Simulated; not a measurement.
## Band gap of WSSe/WSSe/WSSe (multilayer of trigonal-prismatic sheets) from density functionals to GW

Aim: the gap of WSSe/WSSe/WSSe (multilayer of trigonal-prismatic sheets) at several levels of theory on one structure, with the time that each takes.

Method: density functionals, hybrids and G0W0, plane waves, PAW.

## (1) The structure

The cell holds 9 atoms: 3 W, 3 S and 3 Se. Its edges and angles: a = 3.187 Å, b = 3.187 Å, c = 54.600 Å, α = 90.0°, β = 90.0°, γ = 120.0°. Regions: layer 1 (WSSe), 3 atoms (1 W, 1 S and 1 Se); layer 2 (WSSe), 3 atoms (1 W, 1 S and 1 Se); layer 3 (WSSe), 3 atoms (1 W, 1 S and 1 Se). Vacuum lies along c.

The structure was relaxed with LDA. The runs that relaxed it are not among those shown. Spin-orbit coupling is left out unless a step names it. The Coulomb interaction is cut off across the vacuum.

## (2) LDA on the 9×9×1 mesh

Levels along a band path, at the cheap level, show where the edges lie and whether the meshes to come will hold them.

This step: DFT, LDA, plane waves, PAW; PAW set soft_1.

input.yaml reads:

```yaml
crystal:
  lattice:
    - [3.1867613034, 0.0, 0.0]
    - [-1.5933806517, 2.7598162445, 0.0]
    - [0.0, 0.0, 54.6]
  atoms:
    - { symbol: W, position: [0.3333333333, 0.6666666667, 0.3873155061] }
    - { symbol: S, position: [0.6666666667, 0.3333333333, 0.415326609] }
    - { symbol: Se, position: [0.6666666667, 0.3333333333, 0.3562229381] }
    - { symbol: W, position: [0.6666666667, 0.3333333333, 0.5015781352] }
    - { symbol: S, position: [0.3333333333, 0.6666666667, 0.5295834703] }
    - { symbol: Se, position: [0.3333333333, 0.6666666667, 0.4704310147] }
    - { symbol: W, position: [0.3333333333, 0.6666666667, 0.6158240096] }
    - { symbol: S, position: [0.6666666667, 0.3333333333, 0.6437770619] }
    - { symbol: Se, position: [0.6666666667, 0.3333333333, 0.5846717375] }
  periodic: [true, true, false]
kpoints:
  mp_grid: { grid: [9, 9, 1] }
  band_path:
    path:
      - [0, 0, 0]
      - [0.5, 0, 0]
      - [0.3333333333333, 0.3333333333333, 0]
      - [0, 0, 0]
    npoints: 10
hamiltonian:
  xc: lda
  pseudopotentials: { kind: paw, paw: { folder: soft_1 }, xc_functional: pbe }
scf:
  occupations: { method: fermi_dirac, width: 0.02 }
  n_extra_bands: 7
output:
  eigenvalues: true
  forces: true
  stress: true
  write_density: true
  write_potential: true
  elf: true
  volumetric_format: npy
```

Run with:

```bash
$ dft run input.yaml --threads 3 --pin off --max-ram 92160MiB --backend cuda --events-out ev --progress --plain --runs-dir out --devices 1 --max-vram 13GiB
```

Numbers of over 12 decimals in the logs are rounded to 6 here.

Log:

```text
scf.n_extra_bands = 7 over 54 filled bands (N_el = 108.0): the run solves 61 bands
GPUs: using 1 of 1 available (devices: 1).
Engine: dft, x86_64-unknown-linux-gnu
Pseudopotentials: kind: paw
Pseudopotential: W, paw, valence charge 14, recommended cutoff 420 eV (normal), soft_1/W.paw
Pseudopotential: S, paw, valence charge 6, recommended cutoff 420 eV (normal), soft_1/S.paw
Pseudopotential: Se, paw, valence charge 16, recommended cutoff 420 eV (normal), soft_1/Se.paw
Functional definition: SPW92
  exchange = slater_x
  correlation = pw_c
device memory: the entry about to start is reckoned to put 6.3 GiB on a device that reports 69.2 GiB free (of which the cap on the GPU budget leaves the run 13.0 GiB)
GPU FFT provider: cuFFT
GPU libraries: cuBLAS 13.8.2, cuFFT 12.4.0, cuSOLVER 12.3.4
Crystal: 9 atoms, lattice volume = 480.200 Å³
Basis set: ecut = 420 eV, 9471 PW (Γ)
Bands: 61, of which v1, the nominal top of the filled ones, is band 54 counted from 1 (53 counted from 0)
Symmetry: 6 space group operations
Space group: P3m1 (ITA 156), of the structure as read, at distance tolerance 7.8e-5 Å
k-points: 12 of 81 (time reversal used)
Non-local potential: W, projectors of the file, l = 0: 3, l = 1: 2, l = 2: 2, l = 3: 1
Non-local potential: S, projectors of the file, l = 0: 2, l = 1: 2, l = 2: 1
Non-local potential: Se, projectors of the file, l = 0: 2, l = 1: 2, l = 2: 3, l = 3: 1
PAW form: soft (Blöchl's): semilocal exchange-correlation on the pseudo side does not see the compensation charge
PAW frozen core: W, regenerated for the run's functional, and the local potential with it (the file was generated under x = pbe(κ = 0.804, μ = 0.219515), c = pbe(β = 0.066725))
PAW frozen core: S, regenerated for the run's functional, and the local potential with it (the file was generated under x = pbe(κ = 0.804, μ = 0.219515), c = pbe(β = 0.066725))
PAW frozen core: Se, regenerated for the run's functional, and the local potential with it (the file was generated under x = pbe(κ = 0.804, μ = 0.219515), c = pbe(β = 0.066725))
PAW one-centre angular grid: W, 590 points (default); XC on 64 Gauss nodes
PAW one-centre angular grid: S, 110 points (default); XC on 64 Gauss nodes
PAW one-centre angular grid: Se, 590 points (default); XC on 64 Gauss nodes
Initial density: superposition of atomic densities (neutral atoms: chi_scale 0, normalization atom)
Initial wavefunctions: pseudopotential atomic-orbital guess
GPU buffer pool allocated for 216000 grid points (all kernels)
GPU transforms: local potential and band sums: pruned to the plane-wave sphere, on 24×24×375
Functional: x = slater, c = lda
SCF iter   1: F=—  HF=-49158.438431 eV  |F-HF|=—  |Δ(HF+E_count)|=         —  Δρ=2.29e-2  dr2=4.46e0  ethr=3.10e-3  ⟨swp⟩=12.4  Hψ=4449  notcnv=0
preconditioner: auto → Resta (q_TF=auto, 2.128 Å⁻¹)  ε∞=3.2  [insulator: Δε(μ)=1.218 eV  Ē_g=8.317 eV  σ=0.020 eV  W_gap=1.00  n_scr=36 (ndim 8)  ℏωp=12.5 eV  f_vac=0.647  D(μ)=0.00/eV (n_scr^D=0)  ε∞_Penn≈3.2  vacuum switching on, ρ_ref=5.0e-3 e/Å³]
SCF iter   2: F=—  HF=-49157.600663 eV  |F-HF|=—  |Δ(HF+E_count)|=   8.38e-1  Δρ=1.41e-2  dr2=5.03e1  ethr=3.10e-3  ⟨swp⟩=4.2  Hψ=1424  notcnv=0  defer=28  recentre
preconditioner: auto → LDOS  [metal: Δε(μ)=0.045 eV  Ē_g=7.881 eV  σ=0.020 eV  W_gap=0.44  n_scr=36 (ndim 8)  ℏωp=12.5 eV  f_vac=0.646  D(μ)=7.63/eV (n_scr^D=28)  β→1.0]
SCF iter   3: F=—  HF=-49157.555474 eV  |F-HF|=—  |Δ(HF+E_count)|=   4.52e-2  Δρ=1.39e-2  dr2=1.45e0  ethr=3.10e-3  ⟨swp⟩=3.2  Hψ=1042  notcnv=0  defer=14
SCF iter   4: F=—  HF=-49157.737590 eV  |F-HF|=—  |Δ(HF+E_count)|=   1.82e-1  Δρ=9.83e-3  dr2=6.65e0  ethr=1.34e-3  ⟨swp⟩=4.3  Hψ=1417  notcnv=0  defer=23  recentre
SCF iter   5: F=—  HF=-49157.204756 eV  |F-HF|=—  |Δ(HF+E_count)|=   5.33e-1  Δρ=3.36e-3  dr2=5.19e-1  ethr=1.34e-3  ⟨swp⟩=4.1  Hψ=1267  notcnv=0  defer=12
[...]
SCF iter   9: F=—  HF=-49157.170054 eV  |F-HF|=—  |Δ(HF+E_count)|=   6.04e-3  Δρ=5.68e-4  dr2=9.65e-2  ethr=1.37e-4  ⟨swp⟩=3.7  Hψ=1116  notcnv=0  defer=22
SCF iter  10: F=—  HF=-49157.158973 eV  |F-HF|=—  |Δ(HF+E_count)|=   1.11e-2  Δρ=9.83e-4  dr2=8.05e-3  ethr=8.93e-5  ⟨swp⟩=5.0  Hψ=1762  notcnv=0  defer=25
SCF iter  11: F=—  HF=-49157.157792 eV  |F-HF|=—  |Δ(HF+E_count)|=   1.18e-3  Δρ=3.15e-4  dr2=9.07e-4  ethr=7.45e-6  ⟨swp⟩=3.2  Hψ=1382  notcnv=0  defer=26
SCF iter  12: F=—  HF=-49157.157360 eV  |F-HF|=—  |Δ(HF+E_count)|=   4.31e-4  Δρ=1.59e-4  dr2=2.43e-4  ethr=8.39e-7  ⟨swp⟩=3.0  Hψ=1309  notcnv=0  defer=26
SCF iter  13: F=—  HF=-49157.157339 eV  |F-HF|=—  |Δ(HF+E_count)|=   2.16e-5  Δρ=9.02e-5  dr2=1.00e-4  ethr=2.25e-7  ⟨swp⟩=3.0  Hψ=1256  notcnv=0  defer=26
SCF iter  14: F=—  HF=-49157.157275 eV  |F-HF|=—  |Δ(HF+E_count)|=   6.34e-5  Δρ=4.28e-5  dr2=9.54e-6  ethr=9.28e-8  ⟨swp⟩=3.2  Hψ=1242  notcnv=0  defer=26
SCF iter  15: F=—  HF=-49157.157871 eV  |F-HF|=—  |Δ(HF+E_count)|=   5.96e-4  Δρ=2.34e-5  dr2=6.48e-6  ethr=8.83e-9  ⟨swp⟩=3.5  Hψ=1400  notcnv=0  defer=26
SCF iter  16: F=—  HF=-49157.157871 eV  |F-HF|=—  |Δ(HF+E_count)|=   7.03e-7  Δρ=6.08e-6  dr2=1.98e-7  ethr=6.00e-9  ⟨swp⟩=2.8  Hψ=1047  notcnv=0  defer=26
SCF iter  17: F=-49157.157871 eV  HF=-49157.157871 eV  |F-HF|=4.34e-8  |Δ(HF+E_count)|=   5.00e-8  Δρ=3.30e-6  dr2=6.63e-8  ethr=9.26e-11  ⟨swp⟩=28.8  Hψ=9671  notcnv=0
SCF 1 converged in 17 iterations: F = -49157.157871 eV  dr2 = 6.63e-8
  Residual-converged pass: ⟨swp⟩=1.0  Hψ=780  notcnv=0  max |occ|·‖R‖ = 7.0e-9 eV (tolerance 1.0e-8 eV)  dr2=6.63e-8  dr2_onsite=1.10e-8  max |Δocc| = 3.1e-15
[...]
device memory: the entry about to start is reckoned to put 4.4 GiB on a device that reports 63.8 GiB free (of which the cap on the GPU budget leaves the run 13.0 GiB)
NSCF: frozen V_eff on 31 k-points
WARN: The output density's exchange-correlation potential varies sharply where the density is thin. Do not read a vacuum level from v_tot or v_xc, or from such a field of the output density. On a cell that repeats whose density bears no net charge and no dipole along the vacuum's axis use v_es (v_loc + v_h of the components); under efield.dipole_correction with no amplitude use v_es + v_field, which holds any externa [...]
SCF converged after 17 iterations
Free energy (F): -49157.157871 eV
Harris-Foulkes:  -49157.157871 eV  (|F-HF|=4.34e-8)
Internal energy: -49157.157870 eV  (E = F + TS)
E sigma→0 (E₀):  -49157.157871 eV
Entropy (-TS):   -0.000000 eV (-0.000 meV/atom)
Fermi energy:    -4.709550 eV
--- Per-component energies (eV) ---
  E_band       = -3459.962841
  E_kinetic    = 1929.988851
  E_local      = -923453.463819  (includes V_loc(G=0)·N_el)
  E_nonlocal   = -1002.246450
  E_hartree    = 460701.432017
  E_xc         = -1321.671801
  E_vxc        = -1221.844885  (∫ρ·V_xc dr)
  E_paw        = -32841.568116  (= ΣΔE_a)
  E_vpaw       = -1115.329273  (= ΣTr[D̂ρ^β])
  E_aug_tail   = -0.000630  (compensation charges beyond the density's cutoff)
  E_ewald      = 446822.410656
  E_core_change = 7.961421  (= ΣΔE_core)
  E_smearing   = -0.000000  (= −TS)
  E_closure    = 0.000000  (closes the sum)
  Σ components = -49157.157871   (vs F -49157.157871, Δ=0.00e0)
--- Forces (eV/Å), atoms counted from 1 ---
  atom   1  W      0.00000000     0.00000000    -0.00000781
  atom   2  S      0.00000000     0.00000000     0.00046732
  atom   3  Se     0.00000000     0.00000000    -0.00040286
  atom   4  W      0.00000000     0.00000000    -0.00032226
  atom   5  S     -0.00000000    -0.00000000    -0.00033042
  atom   6  Se    -0.00000000     0.00000000     0.00062539
  atom   7  W      0.00000000     0.00000000     0.00016255
  atom   8  S      0.00000000    -0.00000000     0.00003997
  atom   9  Se     0.00000000     0.00000000     0.00031561
  max |Σ_I F_I| component: 5.47e-4 eV/Å
--- 2D stress c σ (N/m, compression-positive) ---
       -0.015230      -0.000000       0.000000
        0.000000      -0.015230       0.000000
        0.000000       0.000000       0.000000
  P = ½ c Tr σ = -0.0152 N/m
--- Band table (eV; the first three rows and the last of 12) ---
  k-point 0: bands = [... 50 lower, -6.2841, -6.0446, -5.5223, -4.9421, -3.2054, -3.2054, -2.9023 (-2.9023°), -2.9023 (-2.9023°), ... 3 higher]
  k-point 1: bands = [... 50 lower, -6.4793, -6.0713, -5.6351, -5.1771, -3.5890, -3.3368, -3.2010, -2.8723, ... 3 higher]
  k-point 2: bands = [... 50 lower, -6.7082, -6.6466, -6.2728, -5.7548, -4.1938, -3.5757, -3.5488, -3.0708, ... 3 higher]
  k-point 11: bands = [... 50 lower, -7.3968, -6.2991, -5.7117, -5.0870, -4.4039, -3.7995, -3.3978, -3.1909, ... 3 higher]
  ° read free of the cell's end (the report's vacuum.weakly_bound_levels)
```

It took 11 s on 1 × NVIDIA H100 80GB HBM3 (shared by 6 runs) with 3 threads of AMD EPYC 7R13 (Zen 3), shared host; peak memory 1.2 GiB.

Numbers from this step:

```
filled bands                    : 54
gap                             : 0.4265 eV
valence top at                  : Γ
conduction bottom at            : k = (0.167, 0.167, 0.000)
least direct gap                : 0.6831 eV
cell height                     : 54.6 Å
thickness between outer atoms   : 15.70 Å
ionisation potential (top face) : 5.900 eV
electron affinity (top face)    : 5.474 eV
```

The gap is indirect, with the least direct gap 0.26 eV higher.

## (3) LDA+SOC on the 9×9×1 mesh

Spin-orbit coupling can split or shift the edges; a non-collinear run measures by how much.

This step: DFT, LDA with spin-orbit coupling, plane waves, PAW; PAW set soft_1.

input.yaml: that of step 2 with these lines changed.

```diff
@@ -20,13 +20,16 @@
     path:
-      - [0, 0, 0]
-      - [0.5, 0, 0]
-      - [0.3333333333333, 0.3333333333333, 0]
-      - [0, 0, 0]
-    npoints: 10
+      - [0.0, 0.0, 0.0]
+      - [0.5, 0.0, 0.0]
+      - [0.3333333333, 0.3333333333, 0.0]
+      - [0.1666666667, 0.1666666667, 0.0]
+    npoints: 1
 hamiltonian:
   xc: lda
-  pseudopotentials: { kind: paw, paw: { folder: soft_1 }, xc_functional: pbe }
+  pseudopotentials: { kind: paw_fr, paw: { folder: soft_1 }, xc_functional: pbe }
 scf:
   occupations: { method: fermi_dirac, width: 0.02 }
-  n_extra_bands: 7
+  n_extra_bands: 14
+magnetization:
+  noncollinear: true
+  spin_orbit: true
 output:
```

Log:

```text
[...]
GPUs: using 1 of 1 available (devices: 1).
[...]
non-collinear run that drives no moment, with spin-orbit: no starting moment large enough to seed its density (crystal.atoms[].spin), no starting occupations that ask for one, no magnetisation constraint and no magnetic field, so the semilocal B_xc is pinned to zero
[...]
GPU FFT provider: cuFFT
GPU libraries: cuBLAS 13.8.2, cuFFT 12.4.0, cuSOLVER 12.3.4
Crystal: 9 atoms, lattice volume = 480.200 Å³
Basis set: ecut = 420 eV, 9471 PW (Γ)
Bands: 122, of which v1, the nominal top of the filled ones, is band 108 counted from 1 (107 counted from 0)
Symmetry: 6 space group operations + 6 with time reversal
[...]
k-points: 12 of 81 (time reversal used)
Projection manifold: j_resolved (fully-relativistic pseudo-atomic orbitals)
[...]
atom   7  W      0.00000000     0.00000000     0.00839879
  atom   8  S      0.00000000     0.00000000     0.00197672
  atom   9  Se     0.00000000     0.00000000    -0.01121146
  max |Σ_I F_I| component: 6.13e-4 eV/Å
--- 2D stress c σ (N/m, compression-positive) ---
       -0.069154       0.000000       0.000000
        0.000000      -0.069154       0.000000
        0.000000       0.000000       0.000000
  P = ½ c Tr σ = -0.0692 N/m
--- Band table (eV; the first three rows and the last of 12) ---
  k-point 0: bands = [... 104 lower, -5.4811, -5.4811, -4.8944, -4.8944, -3.2845, -3.2845, -3.1814, -3.1814, ... 10 higher]
  k-point 1: bands = [... 104 lower, -5.6377, -5.5961, -5.1504, -5.1253, -3.6490, -3.5885, -3.3853, -3.2845, ... 10 higher]
  k-point 2: bands = [... 104 lower, -6.2552, -6.2337, -5.7431, -5.7077, -4.2827, -4.1119, -3.6127, -3.6026, ... 10 higher]
  k-point 11: bands = [... 104 lower, -5.8920, -5.5038, -5.2746, -4.8658, -4.4486, -4.4058, -3.8570, -3.8021, ... 10 higher]
  ° read free of the cell's end (the report's vacuum.weakly_bound_levels)
[key lines of the parts left out:]
SCF converged after 17 iterations
Magnetization: |M| = 0.0000 μB,  M = (+0.0000, +0.0000, +0.0000) μB
Free energy (F): -49228.553077 eV
Fermi energy:    -4.707489 eV
```

The job ended after 18 s (1 × NVIDIA H100 80GB HBM3 (shared by 6 runs) with 3 threads; peak memory 1.7 GiB; 29 s of CPU time).

Numbers from this step:

```yaml
gap: 0.2661 eV
valence_top_at: K
conduction_bottom_at: k = (0.167, 0.167, 0.000)
least_direct_gap: 0.4172 eV
cell_height: 54.6 Å
thickness_between_outer_atoms: 15.70 Å
ionisation_potential_top_face: 5.825 eV
electron_affinity_top_face: 5.559 eV
```

The gap stands −0.16 eV against LDA, and the valence top moves to (0.333, 0.333, 0.000).

## (4) HSE06 on the 9×9×1 mesh

HSE06 mixes in a quarter of exact exchange at short range. Exchange couples all pairs of k points, which makes a full band path dear, so levels are read on the mesh and at chosen points.

This step: DFT, HSE06, plane waves, PAW; PAW set soft_1.

input.yaml: that of step 3 with these lines changed.

```diff
@@ -26,14 +26,9 @@
 hamiltonian:
-  xc: lda
-  pseudopotentials: { kind: paw_fr, paw: { folder: soft_1 }, xc_functional: pbe }
+  xc: hse06
+  pseudopotentials: { kind: paw, paw: { folder: soft_1 } }
 scf:
-  occupations: { method: fermi_dirac, width: 0.02 }
-  n_extra_bands: 14
-magnetization:
-  noncollinear: true
-  spin_orbit: true
+  occupations: { method: fixed }
+  n_extra_bands: 7
 output:
   eigenvalues: true
-  forces: true
-  stress: true
   write_density: true
```

Log:

```text
[...]
GPUs: using 1 of 1 available (devices: 1).
[...]
davidson cushion auto → on  (no smearing: the cushion is to keep the highest requested band from converging to the state above it; pin scf.eigensolver.cushion to override)
[...]
GPU FFT provider: cuFFT
GPU libraries: cuBLAS 13.8.2, cuFFT 12.4.0, cuSOLVER 12.3.4
Crystal: 9 atoms, lattice volume = 480.200 Å³
Basis set: ecut = 420 eV, 9471 PW (Γ)
[...]
k-point 0: bands = [... 50 lower, -6.5071, -6.3321, -5.6786, -5.0130, -2.7224, -2.7224, -2.4254, -2.4254, ... 3 higher]
  k-point 1: bands = [... 50 lower, -6.7601, -6.3780, -5.8424, -5.2763, -3.1352, -2.8317, -2.7584, -2.3340, ... 3 higher]
  k-point 2: bands = [... 50 lower, -7.0248, -6.9898, -6.5617, -5.9384, -3.7794, -3.1640, -3.0352, -2.5011, ... 3 higher]
  k-point 11: bands = [... 50 lower, -7.8922, -6.5080, -5.8282, -5.1157, -4.1001, -3.4055, -2.8452, -2.7069, ... 3 higher]
  the weakly bound empty levels are not read free of the cell's end (exact_exchange)
[key lines of the parts left out:]
Free energy (F): -50286.023643 eV
Fermi energy:    -5.012952 eV
```

Run time: 1.7 min. Hardware: 1 × NVIDIA H100 80GB HBM3 (shared by 6 runs) with 3 threads; peak memory 2.8 GiB; 2.8 min of CPU time.

Numbers from this step:

| Property | Result |
| --- | --- |
| gap | 0.8743 eV |
| valence top at | Γ |
| conduction bottom at | k = (0.167, 0.167, 0.000) |
| least direct gap | 1.016 eV |
| ionisation potential (top face) | 6.085 eV |
| electron affinity (top face) | 5.211 eV |

The gap stands +0.45 eV against LDA.

(Continued in part 2 of 2.)

[Paths, hosts, dates, memory and timing lines, banners, echoed tables and standing remarks are left out of the program output.]

[Logs are printed without paths, hosts, clocks, repeated set-up lines and the standing remarks that a program may print on its own settings, such as how far it seeks lower states.]

[Runs of the session that timed out or met a known fault of the program may be left out.]

[Cells called generated may have been cut or substituted from an entry of the Crystallography Open Database or the Materials Project.]

[Hosts, paths, dates, database ids (printed as entryN), source tags and the programs' standing remarks are cut or masked in the printed files.]
